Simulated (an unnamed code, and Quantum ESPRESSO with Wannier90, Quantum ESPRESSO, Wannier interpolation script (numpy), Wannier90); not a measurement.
# Do two codes agree on the Hall response of free-standing square Nb monolayer, spacing 3.288 A?

Aim: run one cell of free-standing square Nb monolayer, spacing 3.288 A through two programs and see how far the Hall conductivities agree.

Program: unnamed code, and Quantum ESPRESSO with Wannier90. Level of theory: PBE, plane waves, spinors with spin–orbit coupling; Wannier interpolation. Results are calculated unless marked as measured.

### Step 1. The structure

The cell holds 1 atom: 1 Nb. Cell: a = 3.288 Å, b = 3.288 Å, c = 14.000 Å, α = 90.0°, β = 90.0°, γ = 90.0°. model lattice. Vacuum lies along c.

 

### Step 2. Self-consistent run, the unnamed code

Without spin–orbit coupling the anomalous Hall conductivity of a collinear magnet vanishes, so the run uses two-component states. It also sets the energy scale for the windows of the Wannier step. With the coupling on, the direction of the moments lowers the symmetry and decides which components may be finite. A path through the zone is solved too, as a test for the model.

Starting order: parallel moments, majority spin along (0.00, 0.00, 1.00).

Input file input.yaml:

```yaml
crystal:
  lattice:
    - [3.288, 0.0, 0.0]
    - [0.0, 3.288, 0.0]
    - [0.0, 0.0, 14.0]
  atoms:
    - { symbol: Nb, position: [0.0, 0.0, 0.5], spin: 1.0, spin_axis: [0.0, 0.0, 1.0] }
kpoints:
  mp_grid: { grid: [6, 6, 1] }
  band_path:
    path: [[0.0, 0.0, 0.0], [0.0, 0.5, 0.0], [0.5, 0.5, 0.0], [0.0, 0.0, 0.0]]
    npoints: 15
scf:
  occupations: { method: fermi_dirac, width: 0.05 }
  n_extra_bands: 15
  max_iter: 120
hamiltonian:
  xc: pbe
  pseudopotentials: { kind: nc_fr }
magnetization:
  noncollinear: true
  spin_orbit: true
basis:
  ecutwfc: 890.0
output:
  write_bands: true
  eigenvalues: true
checkpoint:
  write: ck
```

Command:

```sh
dft run input.yaml --threads 2 --pin off --max-ram 6144MiB --backend cpu --events-out ev --progress --plain --runs-dir out
```

Numbers of over 12 decimals in the logs are rounded to 6 here.

Log:

```text
Warning: basis.ecutwfc = 890 eV is below the records' recommended 1115.666836 eV, and the density's cutoff is lower with it unless basis.ecutrho_ratio is high enough to keep the records' density cutoff: compare with a run at a higher cutoff
scf.n_extra_bands = 15 over 13 filled bands (N_el = 13.0): the run solves 28 bands
Engine: dft, aarch64-unknown-linux-gnu
Pseudopotentials: kind: nc_fr
[...]
k-point 0: bands = [... 9 lower, -4.0919, -3.0851, -2.3737, -2.0384, -0.7644, -0.6186, -0.5359, -0.4684, ... 11 higher]
  k-point 1: bands = [... 9 lower, -3.6036, -2.7774, -2.2066, -1.7390, -1.6380, -0.5288, -0.2735, -0.1575, ... 11 higher]
  k-point 2: bands = [... 9 lower, -2.6076, -2.4328, -2.0366, -1.5435, -0.8755, -0.7882, -0.4625, -0.4292, ... 11 higher]
  k-point 9: bands = [... 9 lower, -2.4226, -2.1909, -2.1246, -1.2504, -0.5180, -0.4878, 0.9645, 1.3909, ... 11 higher]
[key lines of the parts left out:]
SCF converged after 18 iterations
Magnetization: |M| = 2.6185 μB,  M = (-0.0000, -0.0000, +2.6185) μB
Free energy (F): -1690.548030 eV
Fermi energy:    -1.381491 eV
```

The job ended after 61 s (2 threads of Arm Neoverse V2, shared host; peak memory 0.9 GiB; 2 min of CPU time).

Numbers from this step:

- Fermi energy: -1.381 eV
- magnetization: 2.619 μB

The run ends ferromagnetic, in the typed pattern.

The cutoff lies under the one recommended for these potentials, to save time; total energies need not be converged at it.

### Step 3. Overlaps and projections

The dense sums are done on a tight-binding model made from this coarse mesh. The frozen window covers the Fermi energy, where the model has to be best; the outer window reaches high to give the trial orbitals states to project on.

Trial orbitals: Nb 5s, Nb 5p and Nb 4d (18 spinor functions). The windows are counted from the Fermi energy of the run before: outer to 38.0 eV above it, frozen to 3.0 eV.

input.yaml, the sections that differ from step 2:

```yaml
kpoints:
  mp_grid: { grid: [6, 6, 1] }
checkpoint:
  read: ck
  post_process_only: true
output:
  wannier:
    kmesh: [4, 4, 1]
    projections:
      - { species: Nb, l: s, shell: 5 }
      - { species: Nb, l: p, shell: 5 }
      - { species: Nb, l: d, shell: 4 }
    seedname: w
    disentanglement:
      window: [-5.1, 36.62]
      frozen_window: [-5.1, 1.62]
      conv_tol: 1.0e-07
      mix: 1.0
    minimise: true
    conv_tol: 1.0e-05
    max_iter: 1500
    write_tb: true
    ahc: { kmesh: [16, 16, 1], sigma_tolerance_s_per_cm: 25.0 }
# crystal, scf, hamiltonian, magnetization, basis: as in step 2
```

Log:

```text
[...]
Nb: the file doesn't list 5p, so it is added from the neutral free atom
[...]
Crystal: 1 atoms, lattice volume = 151.353 Å³
Basis set: ecut = 890 eV, 9061 PW (Γ)
Bands: 28, of which v1, the nominal top of the filled ones, is band 13 counted from 1 (12 counted from 0)
Symmetry: 8 space group operations + 8 with time reversal
[...]
k-points: 10 of 36 (time reversal used)
[...]
WARN: <dir> 46 periodic images of 46 elements of H(R) lie 4.88e-4 to 1.95e-3 Å beyond their element's nearest image, near the 9.77e-4 Å window within which an element is shared among its images; whether they share it moves the interpolated H(k) by 8.3e-2 eV (Frobenius norm, root mean square over the Brillouin zone); at the model's own mesh points H(k) does not change
[key lines of the parts left out:]
Magnetization: |M| = 2.6185 μB,  M = (-0.0000, +0.0000, +2.6185) μB
Free energy (F): -1690.548030 eV
Fermi energy:    -1.381491 eV
```

Elapsed: 7.2 min, on 2 threads; peak memory 2.4 GiB.

This step gave:

* gauge-invariant spread: 21.29 Å²
* total spread: 27.07 Å²
* line searches of the spread: 75
* subspace iterations: 57
* mean miss of frozen states between mesh points: 0.03817 eV

The run warns that some states missed the solver's threshold; the test on the path below shows whether that reached the model.

### Step 4. Berry-phase sums

The Berry curvature peaks sharply where spin–orbit coupling splits states near the Fermi energy, so the sum is repeated on finer meshes, and a temperature smooths the occupation step.

A script picks the subspace from the projections, lowers the spread by a short descent, and takes spin and orbital operators from the orthonormalised projections. Pairs of states closer than 0.02 eV are damped in the spin and orbital sums (the key broadening serves the optics alone). Meshes are rounded to multiples of the Wannier mesh, and the results are averaged over the point group, which imposes its zeros and equalities. The tops of the windows are set anew from the energies on the Wannier mesh. The key l_leaves_out drops the listed p shells from the orbital operator. The cell holds 14.0 Å along the normal, vacuum included. Logs give S/cm of that cell; tables and results give the sheet's conductance, and components with a current or field along the normal have no meaning. The axis is that of the majority spin, which the programs print as a positive magnetization.

Input file berry.in:

```
seed = w
model = projections
fermi_energy = -1.38149
temperature = 200
threads = 2
electrons = 5
moments = -0.000 -0.000 1.345
meshes = 48 48 1  108 108 1  160 160 1
reduce_mesh = true
outer_window = -5.1 36.46
frozen_window = -5.1 1.62
subspace_iterations = 15
spread_steps = 150
start = atomic
l_leaves_out = 2  # p shells of the metals
broadening = 0.1
plane = -0.5 -0.5 -0.0  1 0 0  0 1 0
plane_points = 61
node_window = 0.2
node_mesh = 14
tight_binding_limit = true
bands_file = bands.tsv
path = 0 0 0  0 0.5 0  0.5 0.5 0  0 0 0
check_window = 1.5
```

Command:

```sh
python berry.py berry.in
```

Log:

```text
Wannier interpolation of Berry-phase quantities

 bands 186, functions 18, k-points 16 (4 4 1), neighbours 6
 states in the outer window: 143 to 177; frozen: 9 to 14
 subspace: Omega_I = 20.9014 A^2 after 15 iterations; least singular value of the projections 8.95e-02; spread descent 150 steps; share on the trial orbitals 0.9461
 total spread 26.8047 A^2
   n      centre (A)                     spread (A^2)
   1    0.4515   -0.4450    6.5230     1.5154
   2   -0.5922   -0.5887    6.8498     1.3782
   3    0.3469   -0.4985    7.6248     1.6010
   4    0.0292   -0.0260    8.1307     1.7173
   5   -0.5490   -0.4433    6.3848     1.6339
   6    0.5905   -0.5833    6.8005     1.3819
[...]
sums are averaged over 16 operations of the point group (8 with time reversal)
 Fermi level of the model for 5 electrons at 200 K: -1.3781 eV (+3 meV from the typed one)

 bands on the path within 1.5 eV of the Fermi level: miss against the run's own, r.m.s. 34.2 meV, largest 173 meV (685 levels)
 model ready after 4 s

 anomalous Hall conductivity at the Fermi level (S/cm)
   mesh            T = 0: yz          zx          xy    |  T: yz          zx          xy       seconds   points summed
   48   48    1          0.0         0.0      -131.4  |         0.0         0.0      -155.5       0.7      2304
  108  108    1          0.0         0.0      -121.5  |         0.0         0.0      -150.0       0.6      1680
  160  160    1          0.0         0.0      -124.7  |         0.0         0.0      -147.8       1.1      3696
 mesh 48 48 1: spin Hall z:xy x:yz y:zx    -106.5      -0.6     -10.9; orbital     987.4    -207.4      84.0; Nernst   0.000   0.000   1.093
 mesh 108 108 1: spin Hall z:xy x:yz y:zx     -96.4      -0.5     -11.3; orbital     996.9    -207.9      88.9; Nernst   0.000   0.000   1.269
 mesh 160 160 1: spin Hall z:xy x:yz y:zx     -95.5      -0.5     -11.3; orbital     996.0    -208.0      86.1; Nernst   0.000   0.000   1.206
 without the off-diagonal position elements, mesh 108 108 1, at T:         0.0         0.0      -173.3
 largest part removed by the averaging on the shifted mesh 48 48 1 (noise of model and mesh): ahc 0, shc 4, ohc 88

 at the Fermi level, T = 200 K: states below 5.000, density of states 2.143 /eV a cell
 anomalous Nernst conductivity yz zx xy (A/(m K)):     0.000     0.000     1.206
 plasma energies xx yy zz (eV):    3.067    3.067    0.000
 spin moment of the model (muB):    0.000    0.000    2.610
 orbital moment about the atoms (muB):   0.0000   0.0000  -0.0701
 spin Hall conductivity ((hbar/e) S/cm); rows current, columns field
   x         0.0        0.0        0.0
             0.0        0.0       -0.5
             0.0       11.3        0.0
   y         0.0        0.0        0.5
             0.0        0.0        0.0
           -11.3        0.0        0.0
   z         0.0      -95.5        0.0
            95.5        0.0        0.0
             0.0        0.0        0.0
 orbital (atom-centred) Hall conductivity ((hbar/e) S/cm); rows current, columns field
   x         0.0        0.0        0.0
             0.0        0.0     -208.0
             0.0      -86.1        0.0
   y         0.0        0.0      208.0
             0.0        0.0        0.0
            86.1        0.0        0.0
   z         0.0      996.0        0.0
          -996.0        0.0        0.0
             0.0        0.0        0.0
[...]
curvature map on 61 x 61 points: largest |Omega| x y z (A^2)        1.3        0.6      136.8

 touching points of neighbouring bands within 0.2 eV: 0 found (0 s; the search isn't exhaustive)
    k (fractional)              lower band  E-EF (eV)  Chern number

 done after 8 s
```

It took 8.5 s on 2 threads; peak memory 0.3 GiB; 11 s of CPU time.

The model follows the run's bands within 1.5 eV of the Fermi energy to 34 meV r.m.s. and 173 meV at worst, inside the 50 and 400 meV that were set as limits.

On the meshes from coarse to fine the Hall conductance at 200 K reads -0.562, -0.542 and -0.534 e²/h. The last step changes it by about 1 %, so at the Fermi energy the sum has settled for this model.

On the meshes from coarse to fine the spin Hall component z:xy at 200 K reads -0.385, -0.348 and -0.345 (hbar/e) e²/h. The last step changes it by under 1 %.

T = 200 K, mesh [160, 160, 1]. Anomalous Hall conductivity, xy against shift of the Fermi energy, zero at the neutral filling:

shift of the Fermi energy (eV), anomalous Hall conductivity, xy (e²/h) and a bar from the least value:
```
    -1.50       0.02 ##################
    -1.40       0.03 ##################
    -1.30       0.14 ###################
    -1.20       0.22 ####################
    -1.10       0.34 ######################
    -1.00       0.15 ###################
    -0.90       0.21 ####################
    -0.80       0.83 ###########################
    -0.65       1.08 ##############################
    -0.55       0.39 ######################
    -0.45      -0.16 ################
    -0.35       0.04 ##################
    -0.25       0.42 ######################
    -0.15       0.02 ##################
    -0.05      -0.24 ###############
     0.00      -0.53 ############
     0.05      -1.20 ####
     0.15      -0.94 #######
     0.25       0.28 #####################
     0.35      -0.53 ############
     0.45      -0.47 ############
     0.55      -0.45 #############
     0.65      -1.53 
     0.80      -1.24 ####
     0.90      -1.55 
     1.00       0.02 ##################
     1.10      -1.22 ####
     1.20      -0.37 #############
     1.30      -0.41 #############
     1.40      -0.28 ###############
     1.50      -0.57 ###########
```

T = 200 K, mesh [160, 160, 1]. Spin Hall conductivity, z:xy against shift of the Fermi energy, zero at the neutral filling:

```
shift of the Fermi energy (eV)  spin Hall conductivity, z:xy ((hbar/e) e²/h)
                         -1.50                                         -0.01
                         -1.35                                        -0.022
                         -1.20                                         -0.12
                         -1.05                                        -0.226
                         -0.95                                        -0.189
                         -0.80                                         -0.79
                         -0.65                                        -0.521
                         -0.50                                        -0.195
                         -0.35                                        -0.177
                         -0.20                                        -0.312
                         -0.05                                        -0.228
                          0.00                                        -0.345
                          0.05                                        -0.655
                          0.20                                         0.028
                          0.35                                         0.352
                          0.50                                         0.154
                          0.65                                         0.867
                          0.80                                         0.697
                          0.95                                         0.313
                          1.05                                        -0.053
                          1.20                                         0.053
                          1.35                                        -0.011
                          1.50                                        -0.023
```

### Step 5. Self-consistent run, Quantum ESPRESSO

The second program starts from the same cell and the same pattern of moments (typed as fractions of the valence charge, somewhat larger).

Starting order: parallel moments, majority spin along (0.00, 0.00, 1.00).

Input file scf.in:

```
&control
  calculation = 'scf', prefix = 'w', outdir = './tmp', pseudo_dir = './pseudo'
/
&system
  ibrav = 0, nat = 1, ntyp = 1
  ecutwfc = 70
  occupations = 'smearing', smearing = 'fd', degauss = 0.003675
  nbnd = 29
  noncolin = .true., lspinorb = .true.
  starting_magnetization(1) = 0.115, angle1(1) = 0.0000, angle2(1) = 0.0000
/
&electrons
  conv_thr = 1e-09, mixing_beta = 0.4, mixing_mode = 'plain', electron_maxstep = 100
/
CELL_PARAMETERS angstrom
 3.28800000 0.00000000 0.00000000
 0.00000000 3.28800000 0.00000000
 0.00000000 0.00000000 14.00000000
ATOMIC_SPECIES
 Nb 1.0 Nb.upf
ATOMIC_POSITIONS crystal
 Nb 0.00000000 0.00000000 0.50000000
K_POINTS automatic
 6 6 1 0 0 0
```

Command:

```sh
OMP_NUM_THREADS=1 mpirun -n 2 pw.x -nk 2 -in scf.in > scf.out
```

Log:

```text
[excerpt: banner, timings and solver notes left out]
Program PWSCF v.7.5 starts
     bravais-lattice index     =            0
     lattice parameter (alat)  =       6.2134  a.u.
     unit-cell volume          =    1021.3821 (a.u.)^3
     number of atoms/cell      =            1
     number of atomic types    =            1
     number of electrons       =        13.00
     number of Kohn-Sham states=           29
[...]
Called by *egterg:
     Called by h_psi:
     General routines
     Parallel routines
=------------------------------------------------------------------------------=
   JOB DONE.
=------------------------------------------------------------------------------=
=------------------------------------------------------------------------------=
   JOB DONE.
=------------------------------------------------------------------------------=
[key lines of the parts left out:]
total magnetization       =    -0.00     0.00     2.62 Bohr mag/cell
!    total energy              =    -124.25444391 Ry
the Fermi energy is    -1.3776 ev
convergence has been achieved in  15 iterations
```

Numbers from this step:

* Fermi energy: -1.378 eV
* magnetization: 0, 0, 2.62 μB
* absolute magnetization: 2.62 μB

The run ends ferromagnetic, in the typed pattern.

### Step 6. States on the Wannier mesh

This interface needs every point of a uniform mesh, without symmetry, and many empty states for the outer window.

Input file nscf.in:

```
&control
  calculation = 'nscf', prefix = 'w', outdir = './tmp', pseudo_dir = './pseudo', verbosity = 'low'
/
&system
  ibrav = 0, nat = 1, ntyp = 1
  ecutwfc = 70
  occupations = 'smearing', smearing = 'fd', degauss = 0.003675
  nbnd = 89
  noncolin = .true., lspinorb = .true.
  starting_magnetization(1) = 0.115, angle1(1) = 0.0000, angle2(1) = 0.0000
  nosym = .true., noinv = .true.
/
&electrons
  conv_thr = 1e-09, mixing_beta = 0.4, mixing_mode = 'plain', electron_maxstep = 100, diago_full_acc = .true.
/
CELL_PARAMETERS angstrom
 3.28800000 0.00000000 0.00000000
 0.00000000 3.28800000 0.00000000
 0.00000000 0.00000000 14.00000000
ATOMIC_SPECIES
 Nb 1.0 Nb.upf
ATOMIC_POSITIONS crystal
 Nb 0.00000000 0.00000000 0.50000000
K_POINTS crystal
16
 0.0000000000 0.0000000000 0.0000000000 0.06250000
 0.0000000000 0.2500000000 0.0000000000 0.06250000
 0.0000000000 0.5000000000 0.0000000000 0.06250000
 ... (the rest of the uniform mesh)
```

Command:

```sh
OMP_NUM_THREADS=1 mpirun -n 2 pw.x -nk 2 -in nscf.in > nscf.out
```

Log:

```text
[excerpt: banner, timings and solver notes left out]
[banner, memory and clock lines left out]
     bravais-lattice index     =            0
     lattice parameter (alat)  =       6.2134  a.u.
     unit-cell volume          =    1021.3821 (a.u.)^3
     number of atoms/cell      =            1
     number of atomic types    =            1
     number of electrons       =        13.00
     number of Kohn-Sham states=           89
     kinetic-energy cutoff     =      70.0000  Ry
     charge density cutoff     =     280.0000  Ry
[...]
14.5626  14.6215  15.2330  15.3786  15.5922  15.8628  15.9984  16.2327
    16.4153  16.4960  16.9584  17.0254  17.7550  17.9334  18.3878  18.6029
    18.7140  19.3808  19.3940  19.6018  19.8589  19.8634  19.9316  20.2873
    20.5744  20.6002  20.7105  20.9520  21.2795  21.4042  21.7585  21.8260
    22.2606
     the Fermi energy is    -1.4402 ev
     (compare with:    -1.3776 eV, computed in scf)
     XML data file, pseudopotentials, collected wavefunctions
```

### Step 7. The interface to Wannier90

Overlaps between neighbouring points give spreads and the position operator; the spin matrices serve the spin current.

Input file pw2wan.in:

```
&inputpp
  outdir = './tmp', prefix = 'w', seedname = 'w'
  write_mmn = .true., write_amn = .true., write_spn = .true., spn_formatted = .true.
/
```

Command:

```sh
OMP_NUM_THREADS=1 mpirun -n 2 pw2wannier90.x -in pw2wan.in > pw2wannier90.out
```

Log:

```text
[excerpt: banner, timings and solver notes left out]
[banner, memory and clock lines left out]
     Reading nscf_save data
     ./tmp/w.save/
     IMPORTANT: XC functional enforced from input :
     Exchange-correlation= PBE
                           (   1   4   3   4   0   0   0)
     Any further DFT definition will be discarded
     Please, verify this is what you really want
     Reading collected, re-writing distributed wavefunctions
      Spin CASE ( non-collinear )
  Wannier mode is: standalone
  -----------------
  *** Reading nnkp
  -----------------
[...]
0.000000    0.000000    2.128954  1  1  1    1.000000
[... cut ...]
  *** Compute  A projections
  Number of local k points =       16
  AMN calculated
  ---------------
  *** Compute  M
  ---------------
  Number of local k points =       16
  MMN calculated
  ------------------
  *** Compute  Spin
  ------------------
  Number of local k points =       16
  SPIN calculated
  *** Orbital terms are not computed
  *** SHC terms are not computed
  ----------------
  *** Write bands
  ----------------
  *** Plot info is not printed
  *** Parity info is not printed
  ------------
  *** Stop pp
  ------------
     Internal routines:
     Internal routines:
```

[end of part 1 of 2]

[Logs and program files are shortened in this print: banners, set-up blocks, solver, clock and traceback lines can be left out without a mark of their own.]

[Logs are printed without paths, hosts, clocks, repeated set-up lines and the standing remarks that a program may print on its own settings, such as how far it seeks lower states.]

[Hosts, paths, dates, database ids (printed as entryN), source tags and the programs' standing remarks are cut or masked in the printed files.]

[Where a cell is said to come from a database of computed structures, the database is the Materials Project.]

[Lattice constants of own cells that a recipe calls measured were typed without a cited source.]
